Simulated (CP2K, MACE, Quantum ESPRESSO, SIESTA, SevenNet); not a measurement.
# Counterpoise by hand: MoS2 on Pd(111) (50 atoms), CP2K double zeta, PBE+D3(BJ)

The cell holds 50 atoms (32 Pd, 6 Mo and 12 S). Recipe: 1 layer(s) of MoS2 at its own lattice constant on a slab of Pd(111) strained in the plane by up to 1.2 % to a common cell of 53 Å^2; gaps of 2.35 Å as starting values, 15 Å of vacuum, lowest layers held; not relaxed, displaced by a Gaussian of 0.01 Å. Lattice constants are starting values near those of PBE.

Calculated with CP2K 2026.2: PBE+D3(BJ); DZVP-UZH, GTH-PBE potentials, 600 Ry; k-points 2×1×1. All runs use one cell and frozen positions; the face is 52.55 Å².

| run | free energy (eV) |
| --- | --- |
| whole cell | -124726.458 |
| lower part alone | -110293.088 |
| upper part alone | -14428.185 |
| lower part, with the upper part's basis functions | -110293.136 |
| upper part, with the lower part's basis functions | -14428.345 |

**Question.** Find the interaction energy per area with and without counterpoise, and the basis set superposition error of each part.

Worked:

Uncorrected: -124726.458 − (-110293.088) − (-14428.185) = -5.185 eV, or -98.7 meV/Å².

The added functions change the lower part by -110293.136 − (-110293.088) = -0.048 eV and the upper part by -14428.345 − (-14428.185) = -0.160 eV, both downwards, as a larger basis should.

Counterpoise: -124726.458 − (-110293.136) − (-14428.345) = -4.977 eV, or -94.7 meV/Å².

A plane-wave run of the same three cells (Quantum ESPRESSO, PBE+D3(BJ); plane waves, SSSP efficiency, 55/440 Ry; k-points 2×1×1), whose basis doesn't follow the atoms, gives -5.385 eV, or -102.5 meV/Å². The uncorrected value lies 3.8 meV/Å² from it and the corrected one 7.8, on the same side.

Limits: the two programs also differ in potentials, and the geometry isn't a DFT minimum.

Wall times in the study that this comes from, which may hold more runs than are used here (PBE+D3(BJ), k-mesh 2×1×1), on shared hosts:

| program | run | formula | atoms | basis | hardware | runs | wall time |
| --- | --- | --- | --- | --- | --- | --- | --- |
| Quantum ESPRESSO's pw.x | SCF | Mo3Pd16S6 | 50 | – | 4 MPI ranks of Arm Neoverse V2 | 1 | 42 min |
| Quantum ESPRESSO's pw.x | SCF | Pd | 32 | – | 4 MPI ranks of Arm Neoverse V2 | 1 | 19 min |
| Quantum ESPRESSO's pw.x | SCF | MoS2 | 18 | – | 4 MPI ranks of Arm Neoverse V2 | 1 | 4.8 min |

[Hosts, paths, dates, database ids (printed as entryN), source tags and the programs' standing remarks are cut or masked in the printed files.]

[This study's Quantum ESPRESSO runs used version 7.5.]
